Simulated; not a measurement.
# Simulated STM of V monolayer on Al(100), started antiferromagnetic, part 4 of 4

What would an STM show on V monolayer on Al(100), started antiferromagnetic at several biases?

Plane-wave DFT, PBE, built-in PAW (the session's first sound run).

So far, work function, upper face (eV): step 2 (relaxing the slab, PBE) 4.55; step 3 (band densities for the images, PBE) 4.60; step 4 (another functional: hamiltonian.xc = "lda") 4.83; step 5 (another functional: hamiltonian.xc = "r2scan") 4.64.

## (6) A changed input

This step: plane-wave DFT, PBE, built-in PAW; Tersoff-Hamann images.

A run with a changed input: it repeats the earlier run that gave the images with kpoints.mp_grid.grid from [16, 16, 1] to [4, 4, 1]; its output block differs too.

The input, input.yaml:

```yaml
crystal:
  lattice:
    - [4.05, 0.0, 0.0]
    - [0.0, 4.05, 0.0]
    - [0.0, 0.0, 25.1]
  atoms:
    - { symbol: Al, position: [0.0, 0.0, 0.3386454183] }
    - { symbol: Al, position: [0.5, 0.5, 0.3386454183] }
    - { symbol: Al, position: [0.0, 0.5, 0.4193227092] }
    - { symbol: Al, position: [0.5, 0.0, 0.4193227092] }
    - { symbol: Al, position: [0.0, 0.0, 0.5027102873] }
    - { symbol: Al, position: [0.5, 0.5, 0.5027102765] }
    - { symbol: Al, position: [0.0, 0.5, 0.5868543697] }
    - { symbol: Al, position: [0.5, 0.0, 0.5868543697] }
    - { symbol: V, position: [0.0, 0.0, 0.6585953503], spin: 3.0 }
    - { symbol: V, position: [0.5, 0.5, 0.6585952539], spin: -3.0 }
magnetization:
  spin_polarized: true
kpoints:
  mp_grid: { grid: [4, 4, 1] }
hamiltonian:
  xc: pbe
scf:
  occupations: { method: fermi_dirac, width: 0.05 }
  convergence: { dr2_threshold: 1.0e-09 }
  n_extra_bands: 22
efield:
  axis: 3
  dipole_correction: true
  ramp_position: 0.97
  ramp_width: 0.06
output:
  band_densities: [{ e_range: [-0.7, 0] }, { e_range: [0, 0.7] }]
  write_potential: true
  write_density: true
  volumetric_format: npy
```

On the command line:

```bash
$ dft run input.yaml --threads 4 --pin off --max-ram 6144MiB --backend cpu --events-out ev --progress --plain --runs-dir out
```

Numbers of over 12 decimals in the logs are rounded to 6 here.

The log of the run:

```text
[...]
Crystal: 10 atoms, lattice volume = 411.703 Å³
Basis set: ecut = 420 eV, 8099 PW (Γ)
Bands: 47, of which v1, the nominal top of the filled ones, is band 25 counted from 1 (24 counted from 0)
Symmetry: 8 space group operations
k-points: 6 of 16
[...]
Starting moments: Σ|m| = 6 μB on 2 of 10 sites
[...]
SCF iter   1: F=—  HF=-10123.674418 eV  |F-HF|=—  |Δ(HF+E_count)|=         —  Δρ=2.96e-2 (↑2.96e-2 ↓2.96e-2)  dr2=1.97e1  dr2_m=2.72e0  M=-0.004 μB ∫|m|=3.369 μB  β_m=0.30  ethr=3.10e-3  p=-0.000 e·Å  D=-2.84e-7 V/Å  ΔV_dip=0.00 eV  dr2_dipole=7.53e-1  V_vac-E_F(+/−)=6.82/6.82 eV  ⟨swp⟩=8.5  Hψ=2871  notcnv=0  defer=58
[...]
SCF iter  15: F=-10120.988801 eV  HF=-10120.988801 eV  |F-HF|=1.86e-10  |Δ(HF+E_count)|=  1.96e-10  Δρ=4.59e-8 (↑3.63e-8 ↓4.59e-8)  dr2=1.69e-10  dr2_m=1.73e-12  M=-0.000 μB ∫|m|=4.777 μB  ethr=1.00e-12  p=-0.017 e·Å  D=-7.62e-3 V/Å  ΔV_dip=0.19 eV  dr2_dipole=5.68e-11  V_vac-E_F(+/−)=4.51/4.32 eV  ⟨swp⟩=19.5  Hψ=3683  notcnv=0
SCF 1 converged in 15 iterations: F = -10120.988801 eV  dr2 = 1.69e-10
[...]
SCF converged after 15 iterations
Magnetization: -0.0000 μB (25.0000 up, 25.0000 down)
Absolute magnetization: 4.7811 μB (∫|ρ↑−ρ↓|, with the PAW one-centre terms)
[...]
Per-site moments (μB) at R_I (Å): [(-0.013839, 1.181310), (0.013839, 1.181310), (6.043876909852176e-9, 1.181310), (6.043877063058271e-9, 1.181310), (-0.011588, 1.181310), (0.011588, 1.181310), (-7.13048232137088e-8, 1.117801), (-7.13048231124067e-8, 1.117801), (1.924110, 1.117802), (-1.924112, 1.117801)]
Free energy (F): -10120.988801 eV
[...]
Internal energy: -10120.909529 eV  (E = F + TS)
E sigma→0 (E₀):  -10120.949165 eV
Entropy (-TS):   -0.079272 eV (-7.927 meV/atom)
Fermi energy:    0.999196 eV
Dipole field:    D = -0.007608 V/Å  (p = -0.017310 e·Å, saw-weighted, corrected)
Work function:   Φ+ = 4.5137 eV   Φ− = 4.3227 eV
[...]
--- Band table (eV; the first three rows and the last of 12) ---
  k-point 0 ↑: bands = [... 21 lower, 0.3116, 0.6210, 0.6332, 0.6332, 1.2213, 1.5781, 2.0832, 2.0832, ... 18 higher]
  k-point 1 ↑: bands = [... 21 lower, 0.4099, 0.6930, 0.8883, 1.0032, 1.4906, 2.0312, 2.2221, 2.5369, ... 18 higher]
  k-point 2 ↑: bands = [... 21 lower, 0.8373, 0.9674, 1.0663, 1.1044, 1.3912, 1.6393, 1.7219, 1.7874, ... 18 higher]
  k-point 5 ↓: bands = [... 21 lower, -0.1657, -0.0975, -0.0975, 0.5539, 0.9214, 0.9214, 1.0488, 1.2901, ... 18 higher]
--- Band densities, each state counted as filled ---
  window                                       electrons  max residual (eV)  cut levels
  e_range: [-0.7, 0]                 3.312500 + 3.312500             1.8e-6           0
  e_range: [0, 0.7]                  2.750000 + 2.750000             4.2e-4           0
```

It took 11 s on 4 threads of Arm Neoverse V1, shared host; peak memory 0.87 GiB.

| quantity | this run | earlier run | difference |
| --- | --- | --- | --- |
| work function, upper face (eV) | 4.514 | 4.603 | -0.090 |
| work function, lower face (eV) | 4.323 | 4.357 | -0.034 |
| dipole along the normal (e·Å) | -0.01731 | -0.02232 | 0.0050 |
| decay constant at -0.7 V (Å⁻¹) | 1.111 | 1.112 | -0.0011 |
| corrugation at -0.7 V, setpoint from 3 Å (Å) | 0.005336 | 0.009183 | -0.0038 |
| corrugation at -0.7 V, setpoint from 3 Å, polarised tip (Å) | 0.1273 | 0.1149 | 0.012 |
| decay constant at +0.7 V (Å⁻¹) | 1.072 | 1.096 | -0.024 |
| corrugation at +0.7 V, setpoint from 3 Å (Å) | 0.1008 | 0.06710 | 0.034 |

What moves beyond 0.01 in its unit (for the dipole 0.5 % and 5e-5 e·Å, for corrugations under 0.1 Å a tenth of their size): dipole along the normal (+0.00501 e·Å), work function, upper face (-0.0895 eV), corrugation at +0.7 V, setpoint from 3 Å (+0.0337 Å), work function, lower face (-0.0343 eV) and decay constant at +0.7 V (-0.0241 Å⁻¹), among others.

The change shows in the results, which are not taken further.

## (7) A changed input

This step: plane-wave DFT, PBE, built-in PAW; Tersoff-Hamann images, but for the change named below.

Another changed input: it repeats the earlier run that gave the images with hamiltonian.xc from pbe to pbesol, basis.xc_grid to 2 and basis.ecutwfc to 700 eV; its output block differs too.

input.yaml, as its differences from that of step 6:

```diff
@@ -19,5 +19,5 @@
 kpoints:
-  mp_grid: { grid: [4, 4, 1] }
+  mp_grid: { grid: [16, 16, 1] }
 hamiltonian:
-  xc: pbe
+  xc: pbesol
 scf:
@@ -36 +36,4 @@
   volumetric_format: npy
+basis:
+  xc_grid: 2
+  ecutwfc: "700 eV"
```

The log of the run:

```text
[...]
Crystal: 10 atoms, lattice volume = 411.703 Å³
Basis set: ecut = 700 eV, 17341 PW (Γ), exchange–correlation on 72×72×450 points (8 copies of the dense FFT grid, shifted against one another)
Bands: 47, of which v1, the nominal top of the filled ones, is band 25 counted from 1 (24 counted from 0)
Symmetry: 8 space group operations
k-points: 45 of 256
[...]
Starting moments: Σ|m| = 6 μB on 2 of 10 sites
[...]
SCF iter   1: F=—  HF=-9965.588269 eV  |F-HF|=—  |Δ(HF+E_count)|=         —  Δρ=3.19e-2 (↑3.19e-2 ↓3.19e-2)  dr2=1.93e1  dr2_m=3.24e0  M=-0.001 μB ∫|m|=3.091 μB  β_m=0.30  ethr=3.10e-3  p=0.000 e·Å  D=1.56e-7 V/Å  ΔV_dip=-0.00 eV  dr2_dipole=1.68e0  V_vac-E_F(+/−)=6.79/6.79 eV  ⟨swp⟩=8.4  Hψ=22648  notcnv=0  defer=454
[...]
SCF iter  14: F=-9962.659833 eV  HF=-9962.659833 eV  |F-HF|=2.00e-11  |Δ(HF+E_count)|=  1.15e-10  Δρ=5.40e-8 (↑3.82e-8 ↓5.40e-8)  dr2=3.15e-11  dr2_m=4.34e-12  M=0.000 μB ∫|m|=4.499 μB  ethr=1.00e-12  p=-0.023 e·Å  D=-1.03e-2 V/Å  ΔV_dip=0.26 eV  dr2_dipole=5.78e-12  V_vac-E_F(+/−)=4.67/4.41 eV  ⟨swp⟩=17.9  Hψ=25780  notcnv=0
SCF 1 converged in 14 iterations: F = -9962.659833 eV  dr2 = 3.15e-11
[...]
SCF converged after 14 iterations
Magnetization: 0.0000 μB (25.0000 up, 25.0000 down)
Absolute magnetization: 4.5020 μB (∫|ρ↑−ρ↓|, with the PAW one-centre terms)
[...]
Per-site moments (μB) at R_I (Å): [(-0.020695, 1.181310), (0.020695, 1.181310), (-1.123255485398934e-8, 1.181310), (-1.1232554955001012e-8, 1.181310), (0.00129319, 1.181310), (-0.00129322, 1.181310), (-1.3871866587107716e-7, 1.117801), (-1.3871866582511506e-7, 1.117801), (1.833285, 1.117802), (-1.833279, 1.117801)]
Free energy (F): -9962.659833 eV
[...]
Internal energy: -9962.588602 eV  (E = F + TS)
E sigma→0 (E₀):  -9962.624218 eV
Entropy (-TS):   -0.071231 eV (-7.123 meV/atom)
Fermi energy:    0.928788 eV
Dipole field:    D = -0.010311 V/Å  (p = -0.023459 e·Å, saw-weighted, corrected)
Work function:   Φ+ = 4.6661 eV   Φ− = 4.4073 eV
[...]
--- Band table (eV; the first three rows and the last of 90) ---
  k-point 0 ↑: bands = [... 21 lower, 0.1075, 0.5164, 0.5164, 0.5287, 1.1228, 1.4319, 1.9912, 1.9912, ... 18 higher]
  k-point 1 ↑: bands = [... 21 lower, 0.0859, 0.5411, 0.5581, 0.7156, 1.1625, 1.6976, 1.8890, 1.9916, ... 18 higher]
  k-point 2 ↑: bands = [... 21 lower, 0.1376, 0.6146, 0.6489, 0.9631, 1.4848, 1.7372, 1.9872, 2.3272, ... 18 higher]
  k-point 44 ↓: bands = [... 21 lower, -0.2704, -0.2265, -0.2265, 0.4827, 0.8713, 0.8713, 0.9430, 1.2222, ... 18 higher]
--- Band densities, each state counted as filled ---
  window                                       electrons  max residual (eV)  cut levels
  e_range: [-0.7, 0]                 2.914062 + 2.914062             3.3e-6           0
  e_range: [0, 0.7]                  2.171875 + 2.171875             4.9e-4           0
```

It took 3 min on 4 threads; peak memory 4.3 GiB; 12 min of CPU time.

This step gave:

| Item | Value |
| --- | --- |
| energy at zero smearing | -9962.6242 eV |
| work function, upper face | 4.666 eV |
| work function, lower face | 4.407 eV |
| dipole along the normal | -0.02346 e·Å |
| decay constant at -0.7 V | 1.128 Å⁻¹ |
| decay constant at +0.7 V | 1.113 Å⁻¹ |
| step between the vacuum levels | 0.2588 eV |

Tip height over the top atom over a1 and a2. Constant current at the density 1.213e-03 e/Å^3, sample bias -0.7 V.

Ten even steps from '0' (2.9980 Å) to '9' (3.0060 Å):
```
987421000000012478
776321000000012367
643210000000001234
322100011111000122
111000122322100011
000001234643210000
000012367776321000
000012478987421000
000013679997631000
000012478987421000
000012367776321000
000001234643210000
111000122322100011
322100011111000122
643210000000001234
776321000000012367
987421000000012478
997631000000013679
```
Columns: a1 from 0 to 0.944; rows upwards: a2 from 0 to 0.944.

Tip height over the top atom over a1 and a2. Constant current at the density 1.213e-03 e/Å^3, sample bias -0.7 V, tip polarisation 0.4 along the up spin.

Ten even steps from '0' (2.95 Å) to '9' (3.06 Å):
```
999876554445567899
998776544444567789
887765443334456778
777654332223345677
666543222122234566
555432211111223455
554432110001123445
444322100000122344
444321100000112344
444322100000122344
554432110001123445
555432211111223455
666543222122234566
777654332223345677
887765443334456778
998776544444567789
999876554445567899
999876554445567899
```
Columns: a1 from 0 to 0.944; rows upwards: a2 from 0 to 0.944.

Tip height over the top atom over a1 and a2. Constant current at the density 5.417e-04 e/Å^3, sample bias +0.7 V.

Ten even steps from '_' (2.955 Å) to '@' (3.028 Å):
```
@@@@@@%%**++--::______::--++**%%@@@@
@@@@%%%%##++==--::..::--==++##%%%%@@
%%%%%%####**++==------==++**####%%%%
****####******++++++++++******####**
++++++******####******####******++++
----==++**####%%%%%%%%%%####**++==--
..::--==++##%%%%@@@@@@%%%%##++==--::
____::--++**%%@@@@@@@@@@%%**++--::__
____..--++**%%@@@@@@@@@@%%**++--..__
____::--++**%%@@@@@@@@@@%%**++--::__
..::--==++##%%%%@@@@@@%%%%##++==--::
----==++**####%%%%%%%%%%####**++==--
++++++******####******####******++++
****####******++++++++++******####**
%%%%%%####**++==------==++**####%%%%
@@@@%%%%##++==--::..::--==++##%%%%@@
@@@@@@%%**++--::______::--++**%%@@@@
@@@@@@%%**++--..______..--++**%%@@@@
```
Columns: a1 from 0 to 0.944; rows upwards: a2 from 0 to 0.944.

Tip height over the top atom over a1 and a2. Constant current at the density 5.417e-04 e/Å^3, sample bias +0.7 V, tip polarisation 0.4 along the up spin.

Values in Å, 12 rows by 16 columns, each cell a mean:
```
3.10 3.10 3.08 3.07 3.04 3.01 2.98 2.96 2.96 2.97 2.99 3.01 3.04 3.07 3.09 3.10
3.09 3.08 3.07 3.05 3.03 3.00 2.98 2.96 2.95 2.96 2.98 3.01 3.03 3.05 3.07 3.08
3.05 3.05 3.04 3.02 3.01 2.99 2.97 2.95 2.95 2.95 2.97 2.99 3.01 3.03 3.04 3.05
3.01 3.01 3.01 3.00 2.98 2.97 2.96 2.94 2.94 2.95 2.96 2.97 2.99 3.00 3.01 3.01
2.97 2.97 2.97 2.97 2.96 2.95 2.94 2.93 2.93 2.93 2.94 2.95 2.96 2.97 2.97 2.97
2.96 2.96 2.96 2.95 2.95 2.94 2.93 2.93 2.92 2.93 2.93 2.94 2.95 2.95 2.96 2.96
2.97 2.97 2.97 2.96 2.95 2.95 2.94 2.93 2.93 2.93 2.94 2.95 2.96 2.96 2.97 2.97
3.00 2.99 2.99 2.98 2.97 2.96 2.95 2.94 2.94 2.94 2.95 2.96 2.97 2.98 2.99 3.00
3.04 3.04 3.03 3.02 3.00 2.98 2.97 2.95 2.95 2.95 2.97 2.98 3.00 3.02 3.03 3.04
3.07 3.07 3.06 3.04 3.02 3.00 2.98 2.96 2.95 2.96 2.98 3.00 3.02 3.04 3.06 3.07
3.10 3.09 3.08 3.06 3.04 3.01 2.98 2.96 2.96 2.96 2.99 3.01 3.04 3.07 3.08 3.10
3.11 3.10 3.09 3.07 3.04 3.01 2.99 2.96 2.96 2.97 2.99 3.02 3.05 3.07 3.09 3.10
```
Columns: a1 from 0 to 0.944; rows upwards: a2 from 0 to 0.944.

```csv
quantity,this run,earlier run,difference
"work function, upper face (eV)",4.666,4.603,0.063
"work function, lower face (eV)",4.407,4.357,0.050
dipole along the normal (e·Å),-0.02346,-0.02232,-0.0011
decay constant at -0.7 V (Å⁻¹),1.128,1.112,0.016
"corrugation at -0.7 V, setpoint from 3 Å (Å)",0.008509,0.009183,-6.7e-4
"corrugation at -0.7 V, setpoint from 3 Å, polarised tip (Å)",0.1077,0.1149,-0.0072
decay constant at +0.7 V (Å⁻¹),1.113,1.096,0.018
"corrugation at +0.7 V, setpoint from 3 Å (Å)",0.07319,0.06710,0.0061
```

What moves beyond 0.01 in its unit (for the dipole 0.5 % and 5e-5 e·Å, for corrugations under 0.1 Å a tenth of their size): dipole along the normal (-0.00114 e·Å), work function, upper face (+0.063 eV), work function, lower face (+0.0504 eV), decay constant at +0.7 V (+0.0176 Å⁻¹) and decay constant at -0.7 V (+0.0157 Å⁻¹).

## (8) Results

```json
{
  "work function": "4.60 eV",
  "filled states, sample bias -0.2 V, setpoint the mean density at 3 Å": "corrugation 0.049 Å, highest over V",
  "filled states, sample bias -0.2 V, setpoint the mean density at 4.5 Å": "corrugation 0.0018 Å, too flat to name a site",
  "filled states, sample bias -0.7 V, setpoint the mean density at 3 Å": "corrugation 0.0092 Å, too flat to name a site",
  "filled states, sample bias -0.7 V, setpoint the mean density at 4.5 Å": "corrugation 0.0082 Å, too flat to name a site",
  "filled states, sample bias -1.5 V, setpoint the mean density at 3 Å": "corrugation 0.017 Å, highest over Al",
  "filled states, sample bias -1.5 V, setpoint the mean density at 4.5 Å": "corrugation 0.013 Å, highest over Al",
  "empty states, sample bias +0.2 V, setpoint the mean density at 3 Å": "corrugation 0.0022 Å, too flat to name a site",
  "empty states, sample bias +0.2 V, setpoint the mean density at 4.5 Å": "corrugation 0.0094 Å, too flat to name a site",
  "empty states, sample bias +0.7 V, setpoint the mean density at 3 Å": "corrugation 0.067 Å, highest over V",
  "empty states, sample bias +0.7 V, setpoint the mean density at 4.5 Å": "corrugation 0.012 Å, highest over V",
  "empty states, sample bias +1.5 V, setpoint the mean density at 3 Å": "corrugation 0.14 Å, highest over V",
  "empty states, sample bias +1.5 V, setpoint the mean density at 4.5 Å": "corrugation 0.035 Å, highest over V"
}
```

What this shows: The bright spots lie over V or, by bias and height, over Al in the filled states and over V in the empty states, with corrugations from 0.0018 to 0.14 Å. Between 3 and 5 Å the density falls as exp(−2κz) with κ from 1.06 to 1.13 Å⁻¹, so the current drops by a factor of 8.4 to 9.6 per ångström. A spin-polarised tip changes the corrugation; over all biases run the largest change is from 0.067 to 0.19 Å. Atoms of opposite moment, alike to a plain tip, then look different. The Tersoff-Hamann model takes an s-wave tip and leaves out forces between tip and sample. The in-plane cell was held at the value typed in, not relaxed. The magnetic order is the one reached from the typed start; other orders were not compared.

[Logs are printed without paths, hosts, clocks, repeated set-up lines and the standing remarks that a program may print on its own settings, such as how far it seeks lower states.]

[Hosts, paths, dates, database ids (printed as entryN), source tags and the programs' standing remarks are cut or masked in the printed files.]
